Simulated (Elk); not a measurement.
**Collinear magnetic orders of EuCo2Pb2 with Elk**

Does EuCo2Pb2 prefer parallel or opposed moments, or none?

Calculated with Elk 11.2.3 (patched build); LDA (Perdew-Wang); all-electron APW+lo, Dirac cores, scalar-relativistic bands.

### Step 1. Set-up

The structure is tetragonal, space group I4/mmm (No. 139). Conventional cell: a = 4.249 Å, b = 4.249 Å, c = 10.709 Å, α = 90.00°, β = 90.00°, γ = 90.00°. Eu has 8 Pb at 3.30 Å and 8 Co at 3.42 Å nearest. Nearest to Pb lie 4 Co at 2.50 Å and 1 Pb at 2.72 Å and 4 Eu at 3.30 Å. Nearest to Co lie 4 Pb at 2.50 Å and 4 Co at 3.00 Å and 4 Eu at 3.42 Å. invented: EuGe2Ir2 (I4/mmm) with Co for Ir, Pb for Ge. Farther neighbours are not listed.

The cell is a made-up one and need not be a known phase.

The settings of this session are not all sound (see the inputs), so it shows what such settings give, not the properties of the crystal.

### Step 2. Order 1, typed as ferro +++

The parallel start comes first: it fits the smallest cell, keeps the most symmetry and shows whether parallel moments form.

The last three numbers of an atom's line are a seed field in its sphere. It points against the wanted moment and shrinks by the factor reducebf each loop.

elk.in

```
tasks
  0
  33
  73

xctype
  3

rgkmax
  7.0

nempty
  3

swidth
  0.005

reducebf
  0.6

epsengy
  1e-05

maxscl
  100

lmaxi
  2

lmaxapw
  6

lmaxo
  4

spinpol
  .true.

sppath
  './'

avec
  -4.01480252026 4.01480252026 10.11838546649
  4.01480252026 -4.01480252026 10.11838546649
  4.01480252026 4.01480252026 -10.11838546649

atoms
  3
  'Eu.in'
  1
  0.0000000000 0.0000000000 0.0000000000   0.000000 0.000000 -0.500000
  'Pb.in'
  2
  0.3731859200 0.3731859200 0.0000000000   0.000000 0.000000 0.000000
  0.6268140800 0.6268140800 0.0000000000   0.000000 0.000000 0.000000
  'Co.in'
  2
  0.7500000000 0.2500000000 0.5000000000   0.000000 0.000000 -0.200000
  0.2500000000 0.7500000000 0.5000000000   0.000000 0.000000 -0.200000

ngridk
  6 6 6

plot3d
  0 0 0
  1 0 0
  0 1 0
  0 0 1
  31 31 31
```

On the command line:

```bash
$ OMP_NUM_THREADS=4 elk
```

Numbers of over 12 decimals in the logs are rounded to 6 here.

The program printed:

```text
Warning(init1): few empty states an atom for a second variation :    3.000000000
 they are its basis, with spin, DFT+U, afieldc (12 by default), in Hartree-Fock and RDMFT; 30 and more for pressures
Warning(gndstate): core states of species 2 leak from the muffin-tin :   0.7826522315E-02
Warning(gndstate): core states of species 3 leak from the muffin-tin :   0.9937446672E-03

--- INFO.OUT ---
┌─────────────────────────┐
│ Elk code version 11.2.3 │
└─────────────────────────┘

All units are atomic (Hartree, Bohr, etc.)

┌─────────────────────────────────────────────────┐
│ Ground-state run starting from atomic densities │
└─────────────────────────────────────────────────┘

Lattice vectors :
  -4.014802520       4.014802520       10.11838547
   4.014802520      -4.014802520       10.11838547
   4.014802520       4.014802520      -10.11838547

Reciprocal lattice vectors :
  0.1749187038E-16  0.7825024114      0.3104835909
  0.7825024114      0.1749187038E-16  0.3104835909
  0.7825024114      0.7825024114      0.8330635890E-17

Unit cell volume      :    652.3784216
Brillouin zone volume :   0.3802244299

Muffin-tin inner radius fraction :   0.1000000000E-01

Nuclei treated as point charges

Species : 1 (Eu)
 parameters loaded from : Eu.in
 name : europium
 nuclear charge    :   -63.00000000
 electronic charge :    63.00000000
 atomic mass :    277013.4259
 muffin-tin radius :    2.800000000
 number of radial points in muffin-tin :    697
 inner part over the whole radius :   0.9899008687E-02
 number on inner part of muffin-tin    :    499
 approximate nuclear radius :   0.9548609764E-04
 number of mesh points to nuclear radius :    256
 atomic positions (lattice), magnetic fields (Cartesian) :
  1 :   0.00000000  0.00000000  0.00000000    0.00000000  0.00000000 -0.50000000

Species : 2 (Pb)
 parameters loaded from : Pb.in
 name : lead
 nuclear charge    :   -82.00000000
 electronic charge :    82.00000000
 atomic mass :    377702.4943
 muffin-tin radius :    2.404753578
 number of radial points in muffin-tin :    697
 inner part over the whole radius :   0.9956569530E-02
 number on inner part of muffin-tin    :    499
 approximate nuclear radius :   0.1047603524E-03
 number of mesh points to nuclear radius :    266
 atomic positions (lattice), magnetic fields (Cartesian) :
  1 :   0.37318592  0.37318592  0.00000000    0.00000000  0.00000000  0.00000000
  2 :  -0.37318592 -0.37318592  0.00000000    0.00000000  0.00000000  0.00000000

Species : 3 (Co)
 parameters loaded from : Co.in
 name : cobalt
 nuclear charge    :   -27.00000000
 electronic charge :    27.00000000
 atomic mass :    107428.6517
 muffin-tin radius :    2.271039067
 number of radial points in muffin-tin :    497
 inner part over the whole radius :   0.9847108466E-02
 number on inner part of muffin-tin    :    350
 approximate nuclear radius :   0.7243775530E-04
 number of mesh points to nuclear radius :    168
 atomic positions (lattice), magnetic fields (Cartesian) :
  1 :  -0.25000000  0.25000000  0.50000000    0.00000000  0.00000000 -0.20000000
  2 :   0.25000000 -0.25000000  0.50000000    0.00000000  0.00000000 -0.20000000

Total number of atoms per unit cell :    5
Total muffin-tin volume :    306.5813887
 ratio of muffin-tin to unit cell volume :   0.4699440978

Spin treatment :
 spin-polarised
 global magnetic field (Cartesian) :    0.000000000       0.000000000       0.000000000
 collinear magnetisation in z-direction

Number of Bravais lattice symmetries :   16
Number of crystal symmetries         :   16
Crystal has inversion symmetry
Real symmetric eigensolver will be used

k-point grid :      6     6     6
k-point offset :    0.000000000       0.000000000       0.000000000
k-point set is reduced with full crystal symmetry group
Total number of k-points :       30

Muffin-tin radius times maximum |G+k| :    7.000000000
 using average radius
Maximum |G+k| for APW functions       :    2.880282627
Maximum (1/2)|G+k|²                   :    4.148014006
Maximum |G| for potential and density :    12.00000000
Constant for pseudocharge density :    8
 order of it for each species :   13  13  13
 order of it for pair densities of each species (exact exchange by exxq0 0: 13) :   13   9   8
Radial integration step length :    1

G-vector grid sizes :     45    45    45
Number of G-vectors :    19035

Maximum angular momentum used for
 APW functions            :    6
 outer part of muffin-tin :    4
 inner part of muffin-tin :    2

Total nuclear charge    :   -281.0000000
Total core charge       :    206.0000000
Total valence charge    :    75.00000000
Total excess charge     :    0.000000000
Total electronic charge :    281.0000000

Effective Wigner radius, rₛ :   0.8214255732

Number of empty states         :     15
Total number of valence states :    106
Total number of core states    :    206

Third-order local-orbitals added for an l without core states : T
Total number of local-orbitals :    108

Exchange-correlation functional :      3     0     0
 Perdew-Wang/Ceperley-Alder, Phys. Rev. B 45, 13244 (1992)
 gradient requirement :    0
 local density approximation (LDA)

Smearing type :    3
 Fermi-Dirac
Smearing width :   0.5000000000E-02
Effective electronic temperature (K) :    1578.875124

Mixing type :    3
 Broyden mixing, J. Phys. A: Math. Gen. 17, L317 (1984)

Kohn-Sham potential initialised from atomic data

┌──────────────────────────────┐
│ Self-consistent loop started │
└──────────────────────────────┘

┌─────────────────┐
│ Loop number : 1 │
└─────────────────┘

Energies :
 Fermi                       :     0.265892
 sum of occupied eigenvalues :     -34152.345910380
 electron kinetic            :      63239.095089291
 core electron kinetic       :      62590.129503003
 Coulomb                     :     -117581.96679466
 Coulomb potential           :     -96073.601627314
 nuclear-nuclear             :     -4903.6092196837
 electron-nuclear            :     -129390.70032480
 Hartree                     :      16712.342749831
 Madelung                    :     -69545.165980999
 xc potential                :     -1317.7340100063
 xc effective B-field        :    -0.18913090367059E-01
 external B-field            :      0.000000
 exchange                    :     -1076.8832126521
 correlation                 :     -28.136610223252
 electron entropic           :    -0.15587724116682E-01
 total energy                :     -55447.907115964
 (external B-field energy excluded from total)

Density of states at Fermi energy :    188.0293115
 (states/Hartree/unit cell)

Estimated indirect band gap :   0.1078969162E-02
 from k-point 25 to k-point 23
Estimated direct band gap   :   0.4093495910E-02
 at k-point 27

[...]
atom 2                    :   0.1871316688
 total in muffin-tins        :    1.586560031
 total moment                :    1.713264586

┌─────────────────┐
│ Loop number : 2 │
└─────────────────┘

Energies :
 Fermi                       :     0.236069
 sum of occupied eigenvalues :     -34153.664180665
 electron kinetic            :      63251.446429872
 core electron kinetic       :      62588.134589854
 Coulomb                     :     -117601.62143125
 Coulomb potential           :     -96057.744681678
 nuclear-nuclear             :     -4903.6092196837
 electron-nuclear            :     -129446.08712517
 Hartree                     :      16748.074913597
 Madelung                    :     -69572.749090415
 xc potential                :     -1347.1672609534
 xc effective B-field        :    -0.70376855656343E-01
 external B-field            :      0.000000
 exchange                    :     -1077.8436315349
 correlation                 :     -28.157559222962
 electron entropic           :    -0.23379181065849E-01
 total energy                :     -55456.199571321
 (external B-field energy excluded from total)

Density of states at Fermi energy :    315.4803532
 (states/Hartree/unit cell)

Estimated indirect band gap :   0.4418953245E-04
 from k-point 21 to k-point 30
Estimated direct band gap   :   0.7157932953E-03
 at k-point 26

Charges :
 core                        :    206.0000000
 valence                     :    75.00000000
 interstitial                :    9.162229957
 muffin-tins (core leakage)
  species : 1 (Eu)
   atom 1                    :    56.88722934     (  0.1454021377E-04)
  species : 2 (Pb)
   atom 1                    :    79.66385153     (  0.8429906142E-02)
   atom 2                    :    79.66385153     (  0.8429906142E-02)
  species : 3 (Co)
   atom 1                    :    27.81141883     (  0.9772927961E-03)
   atom 2                    :    27.81141883     (  0.9772927961E-03)
 total in muffin-tins        :    271.8377700
 total calculated charge     :    280.9695001
 total charge                :    281.0000000
 error                       :   0.3049993869E-01

Moments :
 interstitial                :   0.8123478650E-01
 muffin-tins
  species : 1 (Eu)
   atom 1                    :    2.296159743
  species : 2 (Pb)
   atom 1                    :  -0.1000688273E-02
   atom 2                    :  -0.1000688273E-02
  species : 3 (Co)
   atom 1                    :   0.2512089357
   atom 2                    :   0.2512089357
 total in muffin-tins        :    2.796576238
 total moment                :    2.877811024

RMS change in Kohn-Sham potential (target) :    1.786526156     (  0.1000000000E-05)
Absolute change in total energy (target)   :    8.292455357     (  0.1000000000E-04)

[... loops 3 to 28 left out ...]

┌──────────────────┐
│ Loop number : 29 │
└──────────────────┘

Energies :
 Fermi                       :     0.308159
 sum of occupied eigenvalues :     -34133.348055174
 electron kinetic            :      63311.550704075
 core electron kinetic       :      62593.911245960
 Coulomb                     :     -117664.62212192
 Coulomb potential           :     -95973.027086243
 nuclear-nuclear             :     -4903.6092196837
 electron-nuclear            :     -129656.55676528
 Hartree                     :      16895.543863038
 Madelung                    :     -69678.108578801
 xc potential                :     -1471.3248315643
 xc effective B-field        :    -0.546842
 external B-field            :      0.000000
 exchange                    :     -1080.8623167664
 correlation                 :     -28.188055709048
 electron entropic           :    -0.12547057640107E-01
 total energy                :     -55462.134337381
 (external B-field energy excluded from total)

Density of states at Fermi energy :    138.5407212
 (states/Hartree/unit cell)

Estimated indirect band gap :   0.1352845982E-02
 from k-point 12 to k-point 22
Estimated direct band gap   :   0.2470630407E-02
 at k-point 18

Charges :
 core                        :    206.0000000
 valence                     :    75.00000000
 interstitial                :    8.547960863
 muffin-tins (core leakage)
  species : 1 (Eu)
   atom 1                    :    61.15443538     (  0.1336456344E-04)
  species : 2 (Pb)
   atom 1                    :    79.66100005     (  0.7826522269E-02)
   atom 2                    :    79.66100005     (  0.7826522269E-02)
  species : 3 (Co)
   atom 1                    :    25.98780182     (  0.9937447036E-03)
   atom 2                    :    25.98780182     (  0.9937447036E-03)
 total in muffin-tins        :    272.4520391
 total calculated charge     :    280.9748913
 total charge                :    281.0000000
 error                       :   0.2510865078E-01

Moments :
 interstitial                :   0.2483918663
 muffin-tins
  species : 1 (Eu)
   atom 1                    :    6.708641248
  species : 2 (Pb)
   atom 1                    :   0.3216487895E-02
   atom 2                    :   0.3216487895E-02
  species : 3 (Co)
   atom 1                    :  -0.1754509603E-01
   atom 2                    :  -0.1754509603E-01
 total in muffin-tins        :    6.679984032
 total moment                :    6.928375898

RMS change in Kohn-Sham potential (target) :   0.3437622022E-06 (  0.1000000000E-05)
Absolute change in total energy (target)   :   0.8163035091E-05 (  0.1000000000E-04)

Convergence targets achieved

┌──────────────────┐
│ Loop number : 30 │
└──────────────────┘

Energies :
 Fermi                       :     0.308159
 sum of occupied eigenvalues :     -34133.348051032
 electron kinetic            :      63311.550726273
 core electron kinetic       :      62593.911246316
 Coulomb                     :     -117664.62214724
 Coulomb potential           :     -95973.027059312
 nuclear-nuclear             :     -4903.6092196837
 electron-nuclear            :     -129656.55684277
 Hartree                     :      16895.543915212
 Madelung                    :     -69678.108617586
 xc potential                :     -1471.3248759870
 xc effective B-field        :    -0.546842
 external B-field            :      0.000000
 exchange                    :     -1080.8623187198
 correlation                 :     -28.188055751294
 electron entropic           :    -0.12547072039062E-01
 total energy                :     -55462.134342513
 (external B-field energy excluded from total)

Density of states at Fermi energy :    138.5409315
 (states/Hartree/unit cell)

Estimated indirect band gap :   0.1352871706E-02
 from k-point 12 to k-point 22
Estimated direct band gap   :   0.2470713506E-02
 at k-point 18

Charges :
 core                        :    206.0000000
 valence                     :    75.00000000
 interstitial                :    8.547960118
 muffin-tins (core leakage)
  species : 1 (Eu)
   atom 1                    :    61.15443633     (  0.1336456369E-04)
  species : 2 (Pb)
   atom 1                    :    79.66099991     (  0.7826522315E-02)
   atom 2                    :    79.66099991     (  0.7826522315E-02)
  species : 3 (Co)
   atom 1                    :    25.98780187     (  0.9937446672E-03)
   atom 2                    :    25.98780187     (  0.9937446672E-03)
 total in muffin-tins        :    272.4520399
 total calculated charge     :    280.9748914
 total charge                :    281.0000000
 error                       :   0.2510864164E-01

Moments :
 interstitial                :   0.2483925051
 muffin-tins
  species : 1 (Eu)
   atom 1                    :    6.708642080
  species : 2 (Pb)
   atom 1                    :   0.3216506379E-02
   atom 2                    :   0.3216506379E-02
  species : 3 (Co)
   atom 1                    :  -0.1755675702E-01
   atom 2                    :  -0.1755675702E-01
 total in muffin-tins        :    6.679961579
 total moment                :    6.928354084

┌──────────────────────────────┐
│ Self-consistent loop stopped │
└──────────────────────────────┘

Warning : core states of species 2 leak from the muffin-tin :   0.7826522315E-02

Warning : core states of species 3 leak from the muffin-tin :   0.9937446672E-03

Wrote STATE.OUT
```

Wall time 2.9 min (4 threads of Intel Xeon Platinum 8175M at 2.50GHz (Skylake/Cascade Lake), shared host); peak memory 0.29 GiB; 10 min of CPU time.

Spin moment in the muffin-tin sphere by atom:

```tsv
atom	spin moment in the muffin-tin sphere (μB)
Eu1	6.71
Pb2	0.00
Pb3	0.00
Co4	-0.02
Co5	-0.02
```

Numbers from this step:

```yaml
density_of_states_at_the_fermi_level: 5.091 states/eV/cell
moment_between_the_spheres: 0.2484 μB
magnetization: 6.928 μB
final_state: ferromagnetic
```

The moments seeded on 2 Co atoms fell under 0.15 μB.

After 30 cycles the largest moment stands at 6.71 μB.

(Part 1 of 3 ends here.)

[Logs and program files are shortened in this print: banners, set-up blocks, solver, clock and traceback lines can be left out without a mark of their own.]

[Logs are printed without paths, hosts, clocks, repeated set-up lines and the standing remarks that a program may print on its own settings, such as how far it seeks lower states.]

[Hosts, paths, dates, database ids (printed as entryN), source tags and the programs' standing remarks are cut or masked in the printed files.]

[Where a cell is said to come from a database of computed structures, the database is the Materials Project.]
